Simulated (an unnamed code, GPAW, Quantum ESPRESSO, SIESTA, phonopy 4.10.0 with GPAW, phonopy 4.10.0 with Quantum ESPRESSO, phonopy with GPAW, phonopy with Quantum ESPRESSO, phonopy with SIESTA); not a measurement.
# KNbS3 (Pm-3m): modes at Γ in several programs

Is this structure of KNbS3 (Pm-3m) stable at the zone centre, and do the programs agree?

Method: DFT LDA, plane waves, GBRV ultrasoft pseudopotentials (first level), in Quantum ESPRESSO 7.5.

This is a report of a sequence of runs, with most program output left out.

The structure was built from a prototype and need not be the compound's stable phase.

### 1. Starting point

It takes space group Pm-3m (No. 221, cubic). Conventional cell: a = 4.861 Å, b = 4.861 Å, c = 4.861 Å, α = 90.00°, β = 90.00°, γ = 90.00°. Nearest to K lie 12 S at 3.44 Å. Nb has 6 S at 2.43 Å nearest. Nearest to S lie 2 Nb at 2.43 Å and 4 K at 3.44 Å. Farther neighbours and most contacts between anions are not listed.

Structure file:

```cif
data_structure
_symmetry_space_group_name_H-M 'Pm-3m'
_symmetry_Int_Tables_number 221
_cell_length_a 4.8608
_cell_length_b 4.8608
_cell_length_c 4.8608
_cell_angle_alpha 90.000
_cell_angle_beta 90.000
_cell_angle_gamma 90.000
_cell_volume 114.85
loop_
_atom_site_label
_atom_site_type_symbol
_atom_site_symmetry_multiplicity
_atom_site_Wyckoff_symbol
_atom_site_fract_x
_atom_site_fract_y
_atom_site_fract_z
_atom_site_occupancy
K1 K 1 a 0.00000 0.00000 0.00000 1
Nb1 Nb 1 b 0.50000 0.50000 0.50000 1
S1 S 3 c 0.50000 0.50000 0.00000 1
```

### 2. A first look

A cheap run with smearing and empty bands tells whether the crystal has a gap, which sets the smearing width and the k meshes later on.

This step: DFT LDA, scalar-relativistic, plane waves, PAW; PAW set soft_1 (unnamed code).

The input, input.yaml:

```yaml
crystal:
  lattice:
    - [4.8608, 0.0, 0.0]
    - [0.0, 4.8608, 0.0]
    - [0.0, 0.0, 4.8608]
  atoms:
    - { symbol: K, position: [0.0, 0.0, 0.0] }
    - { symbol: Nb, position: [0.5, 0.5, 0.5] }
    - { symbol: S, position: [0.5, 0.5, 0.0] }
    - { symbol: S, position: [0.5, 0.0, 0.5] }
    - { symbol: S, position: [0.0, 0.5, 0.5] }
kpoints:
  mp_grid: { grid: [4, 4, 4] }
hamiltonian:
  xc: lda
  pseudopotentials: { kind: paw, paw: { folder: soft_1 }, xc_functional: pbe }
scf:
  occupations: { method: gaussian, width: 0.1 }
output:
  forces: true
  stress: true
  eigenvalues: true
```

The run is started by

```console
$ dft run input.yaml --threads 4 --pin off --max-ram 9216MiB --backend cpu --events-out ev --progress --plain --runs-dir out
```

Wall time 0.64 s (4 threads of Arm Neoverse V2, shared host); peak memory 0.35 GiB; 2 s of CPU time.

Numbers from this step:

```
pressure          : -4.602 GPa
volume per atom   : 22.97 Å³
gap on the k-mesh : 0 eV
```

No gap opens on this mesh, so smearing is kept; the start stands at -4.6 GPa.

### 3. The level's own cell, Quantum ESPRESSO LDA

A level has its own equilibrium cell, which is sought here; levels that aren't relaxed below take the first one's cell. Plane waves with GBRV ultrasoft potentials: the basis doesn't move with the atoms and converges with the cutoff.

This step: DFT LDA, plane waves, GBRV ultrasoft pseudopotentials (Quantum ESPRESSO 7.5).

The input, relax.py:

```python
import os
import numpy as np
from ase.io import read, write
from ase.calculators.espresso import Espresso, EspressoProfile
from ase.constraints import FixSymmetry
from ase.optimize import BFGS
from ase.filters import FrechetCellFilter

def calculator(label):
    return Espresso(profile=EspressoProfile(command='mpirun -n 4 pw.x -nk 4', pseudo_dir=os.path.abspath('pseudo')), directory=label,
                    pseudopotentials={'K': 'K.upf', 'Nb': 'Nb.upf', 'S': 'S.upf'}, kpts=(8, 8, 8),
                    input_data=dict(ecutwfc=54.0, ecutrho=324.0, occupations='smearing', smearing='fd', degauss=0.00735, conv_thr=1e-10,
                                    mixing_beta=0.7, electron_maxstep=200, tprnfor=True, tstress=True, disk_io='none'))

atoms = read('POSCAR')
atoms.set_constraint(FixSymmetry(atoms, symprec=1e-3))
atoms.calc = calculator('relax')
opt = BFGS(FrechetCellFilter(atoms), trajectory='relax.traj')
if not opt.run(fmax=0.002, steps=80):
    raise RuntimeError('relaxation not converged')
print('cell', atoms.cell.cellpar().round(4), 'volume per atom', round(atoms.get_volume() / len(atoms), 4))
```

The input, POSCAR:

```
K  Nb S 
 1.0000000000000000
     4.8608000000000002    0.0000000000000000    0.0000000000000000
     0.0000000000000000    4.8608000000000002    0.0000000000000000
     0.0000000000000000    0.0000000000000000    4.8608000000000002
 K   Nb  S  
   1   1   3
Direct
  0.0000000000000000  0.0000000000000000  0.0000000000000000
  0.5000000000000000  0.5000000000000000  0.5000000000000000
  0.5000000000000000  0.5000000000000000  0.0000000000000000
  0.5000000000000000  0.0000000000000000  0.5000000000000000
  0.0000000000000000  0.5000000000000000  0.5000000000000000
```

The run is started by

```console
$ python relax.py
```

Step by step:

```csv
step,energy less that of the first step (eV),volume (Å³)
1,0.0000,114.85
2,-0.0149,114.25
3,-0.0810,108.55
4,-0.0814,108.90
5,-0.0814,108.89
```

```
conventional cell, symmetrised  before  after  change
                         a (Å)   4.861  4.775  -1.8 %
                         b (Å)   4.861  4.775  -1.8 %
                         c (Å)   4.861  4.775  -1.8 %
              volume (Å³/atom)   22.97  21.78  -5.2 %
```

The relaxed structure:

```xyz
5
Lattice="4.7752 0.0000 0.0000 0.0000 4.7752 0.0000 0.0000 0.0000 4.7752" Properties=species:S:1:pos:R:3 pbc="T T T"
K     0.0000    0.0000    0.0000
Nb    2.3876    2.3876    2.3876
S     2.3876    2.3876    0.0000
S     2.3876    0.0000    2.3876
S     0.0000    2.3876    2.3876
```

Worked out from the results:

| Quantity | Value |
| --- | --- |
| volume per atom | 21.78 Å³ |

The cutoff is raised for this step, since the stress converges more slowly than the forces and a low one would shrink the cell.

### 4. Forces on displaced atoms, Quantum ESPRESSO LDA (own cell)

At the zone centre all cells move alike, so single atoms of the unit cell are moved, by 0.02 Å along the few directions that symmetry leaves unlike.

The input, forces.py:

```python
import os
import numpy as np
from ase.io import read, write
from ase.calculators.espresso import Espresso, EspressoProfile
from glob import glob

def calculator(label):
    return Espresso(profile=EspressoProfile(command='mpirun -n 4 pw.x -nk 4', pseudo_dir=os.path.abspath('pseudo')), directory=label,
                    pseudopotentials={'K': 'K.upf', 'Nb': 'Nb.upf', 'S': 'S.upf'}, kpts=(8, 8, 8),
                    input_data=dict(ecutwfc=40.0, ecutrho=240.0, occupations='smearing', smearing='fd', degauss=0.00735, conv_thr=1e-10,
                                    mixing_beta=0.7, electron_maxstep=200, tprnfor=True, tstress=False, disk_io='none'))

forces = []
for name in sorted(glob('POSCAR-*')):
    atoms = read(name, format='vasp')
    atoms.calc = calculator(name.replace('POSCAR', 'disp'))
    forces.append(atoms.get_forces())
    print(name, 'energy', round(atoms.get_potential_energy(), 6), 'eV  largest force', round(float(abs(forces[-1]).max()), 5), 'eV/A', flush=True)
np.save('forces.npy', np.array(forces))
```

The input, POSCAR:

```
K  Nb S 
 1.0000000000000000
     4.7751859999999979    0.0000000000000000    0.0000000000000000
     0.0000000000000000    4.7751859999999979    0.0000000000000000
     0.0000000000000000    0.0000000000000000    4.7751859999999979
 K   Nb  S  
   1   1   3
Direct
  0.0000000000000000  0.0000000000000000  0.0000000000000000
  0.5000000000000000  0.5000000000000000  0.5000000000000000
  0.5000000000000000  0.5000000000000000  0.0000000000000000
  0.5000000000000000  0.0000000000000000  0.5000000000000000
  0.0000000000000000  0.5000000000000000  0.5000000000000000
```

The input, displace.py:

```python
import phonopy
from phonopy.interface.calculator import read_crystal_structure, write_supercells_with_displacements

cell, info = read_crystal_structure('POSCAR', interface_mode='vasp')
ph = phonopy.Phonopy(cell, supercell_matrix=[1, 1, 1], primitive_matrix='P')
ph.generate_displacements(distance=0.02)
write_supercells_with_displacements('vasp', ph.supercell, ph.supercells_with_displacements)
ph.save('phonopy_disp.yaml')
print(len(ph.supercells_with_displacements), 'displaced supercells of', len(ph.supercell), 'atoms')
```

The run is started by

```console
$ python displace.py
$ python forces.py
```

The largest force components lie between 0.020 and 0.17 eV/Å. The forces are taken at 40 Ry, well under the cutoff of the relaxation, so they carry a larger basis error.

### 5. Force constants by phonopy, Quantum ESPRESSO LDA (own cell)

Forces over shifts give the constants, symmetry fills in the rest, and the drift of the forces is removed so that the acoustic modes vanish at Γ.

The input, phonons.py:

```python
import numpy as np
import phonopy

ph = phonopy.load('phonopy_disp.yaml', produce_fc=False, is_nac=False)
f = np.load('forces.npy')
ph.forces = f - f.mean(axis=1, keepdims=True)
ph.produce_force_constants()
ph.symmetrize_force_constants()
ph.run_qpoints([[0, 0, 0]])
print('THz', np.round(ph.qpoints.frequencies[0], 3))
ph.set_irreps([0, 0, 0], degeneracy_tolerance=0.05)
ph.show_irreps()
```

The run is started by

```console
$ python phonons.py
```

Worked out from the results:

| Property | Result |
| --- | --- |
| highest optical zone-centre mode (no LO-TO term) | 353.4 cm⁻¹ |
| lowest optical zone-centre mode | 79.82 cm⁻¹ |

No LO-TO term; unit eigenvectors of the mass-weighted matrix. Modes at Γ, with each element's share of the kinetic energy:

| mode | frequency (cm⁻¹) | symmetry | K % | Nb % | S % |
| --- | --- | --- | --- | --- | --- |
| 1 | 0.0 | T1u | 17 | 41 | 42 |
| 2 | 0.0 | T1u | 17 | 41 | 42 |
| 3 | 0.0 | T1u | 17 | 41 | 42 |
| 4 | 79.8 | T1u | 58 | 37 | 4 |
| 5 | 79.8 | T1u | 58 | 37 | 4 |
| 6 | 79.8 | T1u | 58 | 37 | 4 |
| 7 | 117.0 | T1u | 25 | 17 | 59 |
| 8 | 117.0 | T1u | 25 | 17 | 59 |
| 9 | 117.0 | T1u | 25 | 17 | 59 |
| 10 | 123.4 | T2u | 0 | 0 | 100 |
| 11 | 123.4 | T2u | 0 | 0 | 100 |
| 12 | 123.4 | T2u | 0 | 0 | 100 |
| 13 | 353.4 | T1u | 0 | 5 | 95 |
| 14 | 353.4 | T1u | 0 | 5 | 95 |
| 15 | 353.4 | T1u | 0 | 5 | 95 |

Displacements in mode 5 (79.8 cm⁻¹), the largest set to 1:
```
K1   0.00  0.19  1.00
Nb2  0.00 -0.10 -0.52
S3   0.00  0.04 -0.11
S4   0.00 -0.02  0.20
S5   0.00  0.04  0.20
```

Displacements in mode 12 (123.4 cm⁻¹), the largest set to 1:
```
K1   0.00  0.00  0.00
Nb2  0.00  0.00  0.00
S3   1.00  0.27  0.00
S4  -1.00  0.00 -0.04
S5   0.00 -0.27  0.04
```

The lowest optical mode at Γ lies at 80 cm⁻¹.

### 6. Relaxing the cell, GPAW LDA

A level has its own equilibrium cell, which is sought here; levels that aren't relaxed below take the first one's cell. Plane waves don't move with the atoms and converge with the cutoff; the PAW setups add fixed atomic parts.

This step: DFT LDA, scalar-relativistic, plane waves, GPAW PAW setups (GPAW 26.7.0).

The input, relax.py:

```python
import os
import numpy as np
from ase.io import read, write
from gpaw import GPAW, PW, FermiDirac
from ase.constraints import FixSymmetry
from ase.optimize import BFGS
from ase.filters import FrechetCellFilter

def calculator(label):
    return GPAW(mode=PW(650), xc='LDA', kpts={'size': (8, 8, 8), 'gamma': True}, occupations=FermiDirac(0.1),
                convergence={'forces': 1e-4, 'density': 1e-7}, maxiter=200, txt=label + '.txt')

atoms = read('POSCAR')
atoms.set_constraint(FixSymmetry(atoms, symprec=1e-3))
atoms.calc = calculator('relax')
opt = BFGS(FrechetCellFilter(atoms), trajectory='relax.traj')
if not opt.run(fmax=0.002, steps=80):
    raise RuntimeError('relaxation not converged')
print('cell', atoms.cell.cellpar().round(4), 'volume per atom', round(atoms.get_volume() / len(atoms), 4))
```

POSCAR is that of step 4.

The run is started by

```console
$ mpirun -n 4 gpaw python relax.py
```

The steps of the relaxation:

```
step  energy less that of the first step (eV)  volume (Å³)
   1                                   0.0000       108.89
   2                                   0.0000       108.84
   3                                  -0.0003       108.47
```

```csv
"conventional cell, symmetrised",before,after,change
a (Å),4.775,4.769,-0.1 %
b (Å),4.775,4.769,-0.1 %
c (Å),4.775,4.769,-0.1 %
volume (Å³/atom),21.78,21.69,-0.4 %
```

Final coordinates:

```cif
data_structure
_symmetry_space_group_name_H-M 'P 1'
_symmetry_Int_Tables_number 1
_cell_length_a 4.7691
_cell_length_b 4.7691
_cell_length_c 4.7691
_cell_angle_alpha 90.000
_cell_angle_beta 90.000
_cell_angle_gamma 90.000
_cell_volume 108.47
loop_
_atom_site_label
_atom_site_type_symbol
_atom_site_fract_x
_atom_site_fract_y
_atom_site_fract_z
_atom_site_occupancy
K1 K 0.00000 0.00000 0.00000 1
Nb2 Nb 0.50000 0.50000 0.50000 1
S3 S 0.50000 0.50000 0.00000 1
S4 S 0.50000 0.00000 0.50000 1
S5 S 0.00000 0.50000 0.50000 1
```

Numbers from this step:

* volume per atom: 21.69 Å³

Its volume is 0.4 % below that of the first level. The cutoff is raised for this step, since the stress converges more slowly than the forces and a low one would shrink the cell.

### 7. Forces on displaced atoms, GPAW LDA (own cell)

The input, forces.py:

```python
import os
import numpy as np
from ase.io import read, write
from gpaw import GPAW, PW, FermiDirac
from glob import glob
from ase.parallel import parprint, world

def calculator(label):
    return GPAW(mode=PW(500), xc='LDA', kpts={'size': (8, 8, 8), 'gamma': True}, occupations=FermiDirac(0.1),
                convergence={'forces': 1e-4, 'density': 1e-7}, maxiter=200, txt=label + '.txt')

forces = []
for name in sorted(glob('POSCAR-*')):
    atoms = read(name, format='vasp')
    atoms.calc = calculator(name.replace('POSCAR', 'disp'))
    forces.append(atoms.get_forces())
    parprint(name, 'energy', round(atoms.get_potential_energy(), 6), 'eV  largest force', round(float(abs(forces[-1]).max()), 5), 'eV/A', flush=True)
if world.rank == 0:
    np.save('forces.npy', np.array(forces))
```

The input, POSCAR:

```
K  Nb S 
 1.0000000000000000
     4.7690945999999981    0.0000000000000000    0.0000000000000000
     0.0000000000000000    4.7690945999999981    0.0000000000000000
     0.0000000000000000    0.0000000000000000    4.7690945999999981
 K   Nb  S  
   1   1   3
Direct
  0.0000000000000000  0.0000000000000000  0.0000000000000000
  0.5000000000000000  0.5000000000000000  0.5000000000000000
  0.5000000000000000  0.5000000000000000  0.0000000000000000
  0.5000000000000000  0.0000000000000000  0.5000000000000000
  0.0000000000000000  0.5000000000000000  0.5000000000000000
```

displace.py is that of step 4.

The run is started by

```console
$ python displace.py
$ mpirun -n 4 gpaw python forces.py
```

Numbers from this step:

| Property | Result |
| --- | --- |
| net force left over, by displaced cell | 2.00e-5, 2.00e-5, 1.00e-5 eV/Å |

The largest force components lie between 0.021 and 0.17 eV/Å.

### 8. Force constants by phonopy, GPAW LDA (own cell)

phonons.py is that of step 5.

The run is started by

```console
$ python phonons.py
```

Worked out from the results:

| Property | Result |
| --- | --- |
| highest optical zone-centre mode (no LO-TO term) | 349.4 cm⁻¹ |
| lowest optical zone-centre mode | 78.6 cm⁻¹ |

No LO-TO term; unit eigenvectors of the mass-weighted matrix. The modes at Γ (shares of kinetic energy by element, %):

| mode | frequency (cm⁻¹) | symmetry | K % | Nb % | S % |
| --- | --- | --- | --- | --- | --- |
| 1 | 0.0 | T1u | 17 | 41 | 42 |
| 2 | 0.0 | T1u | 17 | 41 | 42 |
| 3 | 0.0 | T1u | 17 | 41 | 42 |
| 4 | 78.6 | T1u | 54 | 41 | 6 |
| 5 | 78.6 | T1u | 54 | 41 | 6 |
| 6 | 78.6 | T1u | 54 | 41 | 6 |
| 7 | 115.5 | T1u | 29 | 14 | 57 |
| 8 | 115.5 | T1u | 29 | 14 | 57 |
| 9 | 115.5 | T1u | 29 | 14 | 57 |
| 10 | 124.5 | T2u | 0 | 0 | 100 |
| 11 | 124.5 | T2u | 0 | 0 | 100 |
| 12 | 124.5 | T2u | 0 | 0 | 100 |
| 13 | 349.4 | T1u | 0 | 5 | 95 |
| 14 | 349.4 | T1u | 0 | 5 | 95 |
| 15 | 349.4 | T1u | 0 | 5 | 95 |

The highest optical mode goes from 353 cm⁻¹ in the first level to 349 cm⁻¹, in a cell 0.4 % smaller.

### 9. The two compared: Quantum ESPRESSO LDA GBRV ultrasoft 40 (own cell) and GPAW LDA 500 (own cell)

Both runs label their modes, so like is set beside like.

Worked out from the results:

```
root-mean-square difference : 2.27 cm⁻¹
largest difference          : 3.91 cm⁻¹
```

Optical modes, paired by symmetry label. Frequencies side by side, by row:

| q (reciprocal lattice) | mode | Quantum ESPRESSO LDA GBRV ultrasoft 40 (own cell) (cm⁻¹) | GPAW LDA 500 (own cell) (cm⁻¹) |
| --- | --- | --- | --- |
| 0 0 0 | 4 | 79.82 | 78.6 |
| 0 0 0 | 5 | 79.82 | 78.6 |
| 0 0 0 | 6 | 79.82 | 78.6 |
| 0 0 0 | 7 | 117 | 115.5 |
| 0 0 0 | 8 | 117 | 115.5 |
| 0 0 0 | 9 | 117 | 115.5 |
| 0 0 0 | 10 | 123.4 | 124.5 |
| 0 0 0 | 11 | 123.4 | 124.5 |
| 0 0 0 | 12 | 123.4 | 124.5 |
| 0 0 0 | 13 | 353.4 | 349.4 |
| 0 0 0 | 14 | 353.4 | 349.4 |
| 0 0 0 | 15 | 353.4 | 349.4 |

The largest difference on the solved modes is 3.9 cm⁻¹, 1.1 % of the first level's highest frequency, on a mode that goes from 353 to 349 cm⁻¹.

### 10. Relaxing the cell, SIESTA LDA SZP

A level has its own equilibrium cell, which is sought here; levels that aren't relaxed below take the first one's cell. Strictly confined atomic orbitals (SZP) keep the basis small; forces then carry an error of the basis and a ripple from the real-space grid.

This step: DFT LDA, numerical atomic orbitals (SZP), PseudoDojo norm-conserving pseudopotentials converted to PSML (SIESTA 5.4.2).

The input, relax.py:

```python
import os
import numpy as np
from ase.io import read, write
from ase.units import Rydberg
from ase.calculators.siesta import Siesta
from ase.calculators.siesta.parameters import Species
from ase.constraints import FixSymmetry
from ase.optimize import BFGS
from ase.filters import FrechetCellFilter

def calculator(label):
    return Siesta(label='siesta', directory=label, command='mpirun -n 4 siesta < PREFIX.fdf > PREFIX.out', xc='PW92', basis_set='SZP',
                  energy_shift=0.005 * Rydberg, mesh_cutoff=800 * Rydberg, spin='non-polarized', pseudo_path=os.path.abspath('pseudo'), symlink_pseudos=True,
                  species=[Species(symbol=e, basis_set='SZP', pseudopotential=e + '.psml') for e in ['K', 'Nb', 'S']],
                  fdf_arguments={'kgrid.MonkhorstPack': ['8 0 0 0.0', '0 8 0 0.0', '0 0 8 0.0'], 'SCF.DM.Tolerance': 1e-6, 'MaxSCFIterations': 200, 'SCF.MustConverge': True,
                                 'ElectronicTemperature': '0.1 eV', 'SCF.Mixer.Weight': 0.2, 'SCF.Mixer.History': 8, 'Diag.ParallelOverK': True,
                                 'Grid.CellSampling': ['0.5 0.5 0.0', '0.5 0.0 0.5', '0.0 0.5 0.5']})

atoms = read('POSCAR')
atoms.set_constraint(FixSymmetry(atoms, symprec=1e-3))
atoms.calc = calculator('relax')
opt = BFGS(FrechetCellFilter(atoms), trajectory='relax.traj')
if not opt.run(fmax=0.002, steps=80):
    raise RuntimeError('relaxation not converged')
print('cell', atoms.cell.cellpar().round(4), 'volume per atom', round(atoms.get_volume() / len(atoms), 4))
```

The input, POSCAR:

```
K  Nb S 
 1.0000000000000000
     4.7751859999999979    0.0000000000000000    0.0000000000000000
     0.0000000000000000    4.7751859999999979    0.0000000000000000
     0.0000000000000000    0.0000000000000000    4.7751859999999979
 K   Nb  S  
   1   1   3
Direct
  0.0000000000000000  0.0000000000000000  0.0000000000000000
  0.5000000000000000  0.5000000000000000  0.5000000000000000
  0.5000000000000000  0.5000000000000000  0.0000000000000000
  0.5000000000000000  0.0000000000000000  0.5000000000000000
  0.0000000000000000  0.5000000000000000  0.5000000000000000
```

The run is started by

```console
$ python relax.py
```

Step by step:

```
step  energy less that of the first step (eV)  volume (Å³)
   1                                   0.0000       108.89
   2                                  -0.0032       109.15
   3                                  -0.0154       111.31
   4                                  -0.0154       111.34
```

```
conventional cell, symmetrised  before  after  change
                         a (Å)   4.775  4.811  +0.7 %
                         b (Å)   4.775  4.811  +0.7 %
                         c (Å)   4.775  4.811  +0.7 %
              volume (Å³/atom)   21.78  22.27  +2.3 %
```

The relaxed structure:

```xyz
5
Lattice="4.8108 0.0000 0.0000 0.0000 4.8108 0.0000 0.0000 0.0000 4.8108" Properties=species:S:1:pos:R:3 pbc="T T T"
K     0.0000    0.0000    0.0000
Nb    2.4054    2.4054    2.4054
S     2.4054    2.4054    0.0000
S     2.4054    0.0000    2.4054
S     0.0000    2.4054    2.4054
```

Worked out from the results:

| Item | Value |
| --- | --- |
| volume per atom | 22.27 Å³ |

Its volume is 2.3 % above that of the first level.

(Continued in part 2 of 2.)

[Host names and launcher messages were left out of these logs when they were recorded.]

[Logs are printed without paths, hosts, clocks, repeated set-up lines and the standing remarks that a program may print on its own settings, such as how far it seeks lower states.]

[Hosts, paths, dates, database ids (printed as entryN), source tags and the programs' standing remarks are cut or masked in the printed files.]
